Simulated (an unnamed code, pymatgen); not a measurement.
# Diffraction from SrNiS₃ with Ni on site 2 exchanged with Sr on site 1

Space group Pm-3m (no. 221), a = 4.6059 Å.

```
site  atom    x    y    z
  1a    Sr    0    0    0
  1b    Ni  1/2  1/2  1/2
  3c     S  1/2    0  1/2
```

A made-up structure: cell and coordinates come from a PBE relaxation of a made-up starting structure.

Calculated pattern (pymatgen): kinematic powder X-ray diffraction, neutral independent atoms without anomalous dispersion, Lorentz-polarisation factor of an unpolarised beam without monochromator, isotropic B of 0.32 Å² (Sr), 0.34 Å² (Ni) and 0.31 Å² (S).

Radiation: Cu Kα (mean) X-rays, λ = 1.54184 Å; lines of intensity 0.1 or more. Sites are counted in the order of the table. The series: Ni on site 2 exchanged with Sr on site 1. At x = 0.3 the mixed sites hold 0.7 Sr, 0.3 Ni (multiplicity 1); 0.7 Ni, 0.3 Sr (multiplicity 1), and the other members scale with x.

The cell is held, so positions stay and only intensities move (strongest line of each pattern = 100). Lines of equal d are named together, the strongest family first.

| 2θ (°) | hkl | x = 0 | 0.02 | 0.08 | 0.3 |
| --- | --- | --- | --- | --- | --- |
| 19.27 | 100 | 1.6 | 1.8 | 2.5 | 6.1 |
| 27.38 | 110 | 100.0 | 100.0 | 100.0 | 100.0 |
| 33.70 | 111 | 40.1 | 39.5 | 37.8 | 31.6 |
| 39.12 | 200 | 82.7 | 82.7 | 82.7 | 82.7 |
| 43.96 | 210 | 0.2 | 0.3 | 0.5 | 1.9 |
| 48.41 | 211 | 41.0 | 41.0 | 41.0 | 41.0 |
| 56.51 | 220 | 51.1 | 51.1 | 51.1 | 51.1 |
| 60.28 | 221+300 | <0.1 | <0.1 | 0.1 | 0.7 |
| 63.91 | 310 | 16.9 | 16.9 | 16.9 | 16.9 |
| 67.44 | 311 | 13.8 | 13.5 | 12.8 | 10.3 |
| 70.87 | 222 | 16.5 | 16.5 | 16.5 | 16.5 |
| 74.24 | 320 | <0.1 | <0.1 | <0.1 | 0.3 |
| 77.55 | 321 | 18.3 | 18.3 | 18.3 | 18.3 |
| 84.06 | 400 | 7.7 | 7.7 | 7.7 | 7.7 |

Among lines that reach an intensity of 2 and stay in both lists, at x = 0.3 100 rises most in proportion (1.6 to 6.1) and 311 falls most (13.8 to 10.3). Each list is scaled to its own strongest line, so a change of that line moves all others; ratios of lines are what counts.

The contrast between Ni and Sr is 10 electrons for X-rays and 3.28 fm for neutrons (10.3 and 7.02 fm).

Q: Read x from I(100) = 2.77, I(311) = 12.56.

The ratio I(100)/I(311) runs 0.115 at 0, 0.133 at 0.02, 0.196 at 0.08, 0.594 at 0.3. The sample's 0.221 interpolates to 0.103 on a logarithmic scale of the ratio; the value used was 0.1.

The same ends with neutrons of λ = 1.5402 Å (no thermal factor), 2θ from 10° to 125°, the lines of either list (24 at most); a dash means under 0.1:

| 2θ (°) | hkl | x = 0 | 0.3 |
| --- | --- | --- | --- |
| 19.25 | 100 | 17.7 | 8.1 |
| 27.36 | 110 | 100.0 | 100.0 |
| 33.67 | 111 | 6.0 | 11.3 |
| 39.07 | 200 | 82.3 | 82.3 |
| 43.91 | 210 | 15.0 | 6.9 |
| 48.35 | 211 | 71.0 | 71.0 |
| 56.45 | 220 | 88.0 | 88.0 |
| 60.21 | 221+300 | 11.2 | 5.2 |
| 63.84 | 310 | 45.8 | 45.8 |
| 67.36 | 311 | 5.6 | 10.6 |
| 70.79 | 222 | 42.3 | 42.3 |
| 74.15 | 320 | 6.7 | 3.1 |
| 77.45 | 321 | 71.2 | 71.2 |
| 83.95 | 400 | 26.1 | 26.1 |
| 87.16 | 322+410 | 11.3 | 5.2 |
| 90.37 | 411+330 | 46.0 | 46.0 |
| 93.57 | 331 | 4.0 | 7.5 |
| 96.79 | 420 | 93.4 | 93.4 |
| 100.03 | 421 | 10.3 | 4.8 |
| 103.30 | 332 | 28.5 | 28.5 |
| 109.99 | 422 | 90.1 | 90.1 |
| 113.44 | 430+500 | 6.3 | 2.9 |
| 116.98 | 431+510 | 85.8 | 85.8 |
| 120.64 | 511+333 | 5.1 | 9.7 |

Measured cost of this study's runs, whether or not they are used above (SrNiS3), all on 4 threads of Arm Neoverse V1, shared host:

| program | run | level | atoms | k-mesh | cutoff | runs | wall time |
| --- | --- | --- | --- | --- | --- | --- | --- |
| pymatgen | X-ray powder pattern | – | – | – | – | 5 | 1.4 to 1.5 s each |
| pymatgen | neutron powder pattern | – | – | – | – | 2 | 1.4 s each |
| unnamed code | cell relaxation | PBE, spin-polarised | 5 | 6×6×6 | 420 eV | 1 | 6.7 s |

[Logs are printed without paths, hosts, clocks, repeated set-up lines and the standing remarks that a program may print on its own settings, such as how far it seeks lower states.]

[A formula made up here can match a known compound.]
